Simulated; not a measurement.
# Excess hole in a model of glassy 74TiO2-26ZrO2: relaxation energies, trap level and residence time

**What is wanted.** An oxide film that catches holes shifts the threshold of a device and recovers only when they leave. For a glassy film of 74TiO₂-26ZrO₂ (mol %), a trapping model needs the energy gained when the network relaxes around a hole, the position of the trap level and a time for release. A cheaper question comes with these: can the level be read from two eigenvalues instead of a difference of total energies?

## The model

One periodic cell of 105 atoms, made by simulation and relaxed with the PBE functional, stands for the glass. One electron is removed and the atoms relax from the neutral structure $R_0$ to the charged structure $R_q$. Each structure is computed in both charge states, with the zone centre alone sampled. This is enough to define the energies of one trap and to test the eigenvalue rule. It gives no average over the traps of a real film.

| quantity | symbol | value | unit | origin |
| --- | --- | --- | --- | --- |
| energy of the neutral cell on its own structure R₀, less −142512 eV | $E_0(R_0)$ | −0.11823 | eV | computed [1] |
| energy of the charged cell on R₀ (first step of its relaxation), same zero | $E_q(R_0)$ | −6.54614 | eV | computed [1] |
| energy of the charged cell on its relaxed structure R_q | $E_q(R_q)$ | −6.84554 | eV | computed [1] |
| energy of the neutral cell on R_q | $E_0(R_q)$ | 0.56201 | eV | computed [1] |
| highest filled level of the neutral cell on R₀, on the runs' scale (zero at the mean electrostatic potential) | $\epsilon_0(R_0)$ | 6.5175 | eV | computed [1] |
| highest filled level of the neutral cell on R_q | $\epsilon_0(R_q)$ | 7.8004 | eV | computed [1] |
| the same level in the charged cell on R_q (now empty in one spin) | $\epsilon_q(R_q)$ | 7.0106 | eV | computed [1] |
| distance from the highest filled to the lowest empty level of the neutral cell on R₀, zone centre (either may be an isolated state) | $E_g$ | 2.67 | eV | computed [1] |
| temperature | $T$ | 300 | K | chosen condition |
| attempt frequency | $\nu$ | 1.00×10¹³ | 1/s | assumed, of the order of a lattice vibration |
| unscreened image energy of a unit point charge in this cell, αe²/(8πε₀V^(1/3)) | $u$ | 1.84 | eV | from the cell, by an Ewald sum |

[1] Computed: unnamed code, Kohn-Sham DFT, PBE, PAW, plane waves.

Constants: $k_B$ = 8.6173×10⁻⁵ eV/K.

The spin moments show where the relaxed hole sits: more than half of it on one oxygen atom, about a fifth on a second, and the rest in small shares on other atoms.

Atoms with the largest spin moments in the charged, relaxed cell (moments in spheres about the atoms) (computed: unnamed code, Kohn-Sham DFT, PBE, PAW, plane waves):

| atom | moment (μB) | share of the summed magnitudes |
| --- | --- | --- |
| O | 0.53 | 0.54 |
| O | 0.19 | 0.20 |
| O | 0.078 | 0.079 |

## Two relaxation energies

The charged network gains $\lambda_q$ by relaxing; the neutral network pays $\lambda_0$ to be held in the same distorted shape:

$$\lambda_q=E_q(R_0)-E_q(R_q)=-6.54614-(-6.84554)=0.299\ \text{eV}$$

$$\lambda_0=E_0(R_q)-E_0(R_0)=0.56201-(-0.11823)=0.680\ \text{eV}$$

If both energies are parabolas along the path of length $d$ between the structures, with stiffnesses $K_q$ and $K_0$, then $\lambda_q=\tfrac12K_qd^2$ and $\lambda_0=\tfrac12K_0d^2$. Equal stiffness would make them equal.

## The vertical level and its move

The vertical level is $V=E(N)-E(N-1)$ at fixed atoms, which is minus the energy to remove an electron. On the two structures

$$V(R_0)=-0.11823-(-6.54614)=6.4279\ \text{eV}$$

$$V(R_q)=0.56201-(-6.84554)=7.4075\ \text{eV}$$

Subtracting the definitions gives an identity, with no assumption about parabolas:

$$V(R_q)-V(R_0)=[E_0(R_q)-E_0(R_0)]+[E_q(R_0)-E_q(R_q)]=\lambda_0+\lambda_q$$

$$\lambda_q+\lambda_0=0.299+0.680=0.979\ \text{eV}$$

The neutral cell's highest filled eigenvalue moves further:

$$\Delta\epsilon=7.8004-6.5175=1.28\ \text{eV}$$

## The level from two eigenvalues

Write the Kohn–Sham energy as $E=\sum_j f_j\langle\phi_j|\hat t|\phi_j\rangle+F[n]$, with $\hat t$ the kinetic energy operator and $n=\sum_j f_j|\phi_j|^2$. A change of one occupation $f$ acts directly and through the orbitals. The orbital part is $\sum_j f_j\epsilon_j\,\partial\langle\phi_j|\phi_j\rangle/\partial f$, which vanishes because the orbitals stay normalised. The direct part is Janak's theorem,

$$\frac{\partial E}{\partial f}=\langle\phi|\hat t|\phi\rangle+\int\frac{\delta F}{\delta n}|\phi|^2\,d^3r=\epsilon(f)$$

Now assume that $\epsilon$ is linear in $f$, running from $\epsilon_q$ when the state is empty to $\epsilon_0$ when it is full:

$$V=\int_0^1\left[\epsilon_q+(\epsilon_0-\epsilon_q)f\right]df=\frac{\epsilon_0+\epsilon_q}{2}$$

On $R_q$ this gives

$$V_{\rm SJ}=\frac{7.8004+7.0106}{2}=7.4055\ \text{eV}$$

The slope of $\epsilon(f)$ is the curvature of the total energy,

$$U=\frac{\partial^2E}{\partial f^2}=\epsilon_0-\epsilon_q=7.8004-7.0106=0.790\ \text{eV}$$

It contains the self-interaction of the localised state and its interaction with the periodic images and the background. The positive sign says that self-interaction outweighs the image term.

The same linear law puts the filled eigenvalue above the vertical level by half the curvature. On $R_0$ that offset is

$$\delta(R_0)=\epsilon_0(R_0)-V(R_0)=6.5175-6.4279=0.090\ \text{eV}$$

## Release

Consider the trap and a distant, undistorted region with the same frontier level as this cell. Before release their energy is $E_q(R_q)+E_0(R_0)$. After thermal release the trap region has relaxed back and the hole is in the distant region, so the energy is $E_0(R_0)+E_q(R_0)$. The cost is $\lambda_q$. With an attempt frequency $\nu$ and no further barrier,

$$\tau=\nu^{-1}e^{\lambda_q/k_BT}=\frac{\exp\left[0.299/(8.6173\times10^{-5}\times300)\right]}{1.000\times10^{13}\ \text{s}^{-1}}=1.1\times10^{-8}\ \text{s}$$

| step | symbol | value | unit |
| --- | --- | --- | --- |
| relaxation energy of the charged cell | $\lambda_q$ | 0.299 | eV |
| strain energy of the neutral network on R_q | $\lambda_0$ | 0.680 | eV |
| vertical level on R₀ from total energies | $V(R_0)$ | 6.4279 | eV |
| vertical level on R_q from total energies | $V(R_q)$ | 7.4075 | eV |
| move of the neutral cell's eigenvalue into the gap | $\Delta\epsilon$ | 1.28 | eV |
| sum of the relaxation energies | $\lambda_q+\lambda_0$ | 0.979 | eV |
| Slater–Janak estimate of the vertical level on R_q | $V_{\rm SJ}$ | 7.4055 | eV |
| curvature, the eigenvalue when filled less when empty | $U$ | 0.790 | eV |
| eigenvalue on R₀ against the vertical level there | $\delta(R_0)$ | 0.090 | eV |
| residence time | $\tau$ | 1.1×10⁻⁸ | s |

| quantity | estimate | reference | unit | estimate less reference |
| --- | --- | --- | --- | --- |
| vertical level on R_q: midpoint of two eigenvalues against the difference of total energies | 7.4055 | 7.4075 (a) | eV | −0.0020 |
| the neutral cell's eigenvalue alone against the same difference | 7.8004 | 7.4075 (a) | eV | +0.39 |
| relaxation energy of the charged cell against the strain energy of the neutral one (equal for equal parabolas) | 0.299 | 0.680 (a) | eV | −0.381 (−56 %) |

(a) Full calculation, as in [1].

## What the comparison shows

**The midpoint works.** It falls 0.0020 eV below the difference of total energies from the same PBE runs. A term $cf^2$ in $\epsilon(f)$ would shift the midpoint against the integral by $c/2-c/3=c/6$, so a $c$ of about −0.01 eV would account for the miss. The test supports an $\epsilon$ nearly linear in occupation, though deviations that are odd about half filling would cancel in it; it doesn't test PBE, and the image term enters both sides alike. The filled eigenvalue alone is 0.39 eV too high, which is the half-curvature expected.

**The parabolas are not equal.** Stiffness alone would require the neutral network to be more than twice as stiff as the charged one along the path. But the full calculation shows that the hole changes character: on $R_0$ it is spread over many oxygen atoms, the largest moment being only about 0.1 μB. Such a state can lie lower in energy than the trapped state would on $R_0$, which makes $\lambda_q$ smaller than the trapped state's own parabola would give. The eigenvalue offsets agree with this: 0.090 eV on $R_0$ is about a quarter of the offset on $R_q$. Some difference in stiffness isn't excluded as well.

## The answer and its doubt

The computed relaxation energies are 0.299 eV for the charged cell and 0.680 eV for the neutral one, and the vertical level rises by 0.98 eV. None of these is corrected for the size of the cell. The neutral cell on $R_q$ keeps the ionic polarisation of the trapped charge, so $\lambda_0$ lacks $u(1/\varepsilon_\infty-1/\varepsilon_s)$, where $\varepsilon_\infty$ and $\varepsilon_s$ are the electronic and static dielectric constants. These weren't computed for this model. With rough values of 5 and 25, the missing term is about 0.3 eV.

For $\lambda_q$ there are two limits. If the hole is already localised on $R_0$, the same term is missing. If it is spread over the cell, $\lambda_q$ is too large by about $u/\varepsilon_s$, or somewhat under 0.1 eV. The computed hole on $R_0$ is nearer this second limit. In neither limit does the correction bring the two relaxation energies closer together, so cell size doesn't explain their inequality.

PBE spreads excess carriers too readily and understates both relaxation energies. A true release barrier may also exceed $\lambda_q$. The residence time of about 10 ns is therefore a rough lower scale, although the spread-hole limit could shorten it by a factor of order ten. The frontier level of so small a cell is not a mobility edge, so $\lambda_q$ need not equal the energy that frees the hole for transport.

A better value needs the dielectric constants of the model, larger cells, a functional with its self-interaction error reduced, and many glass samples. Measured release rates at several temperatures would give the barrier directly.

## Use in a design or an experiment

In a model of threshold recovery, $\lambda_q$ enters as the thermal depth of the trap. At 300 K an error of 0.06 eV changes the time by a factor of ten. The present doubt of a few tenths of an eV is too large for a recovery specification; the value can serve as a starting point for a fit to measured transients.

An optical experiment is more forgiving. Light frees the hole before the atoms move, leaving the trap region neutral on $R_q$, so the cost is $\lambda_q+\lambda_0$ instead of $\lambda_q$. A search for trapped-hole absorption should start near 1 eV and extend well above it, since the functional and, with the rough dielectric constants used here, the cell size both make the computed sum too small. An error of a few tenths of an eV is tolerable for choosing that spectral range, but not for assigning a band to this particular trap.

Wall times in the study that this comes from, which may hold more runs than are used here (Zr9Ti26O70, 105 atoms, k-mesh 1×1×1, cutoff 420 eV), all on 4 threads of AMD EPYC 9R45 (Zen 5), shared host:

| run | level | charge | runs | wall time |
| --- | --- | --- | --- | --- |
| relaxation of atoms | PBE | 0 | 1 | 61 s |
| SCF and DOS | PBE | 0 | 2 | 12 s each |
| relaxation of atoms | PBE, spin-polarised | -1 | 1 | 2.9 min |
| SCF and DOS | PBE, spin-polarised | +1 | 2 | 28 to 40 s each |
| relaxation of atoms | PBE, spin-polarised | +1 | 1 | 4.9 min |
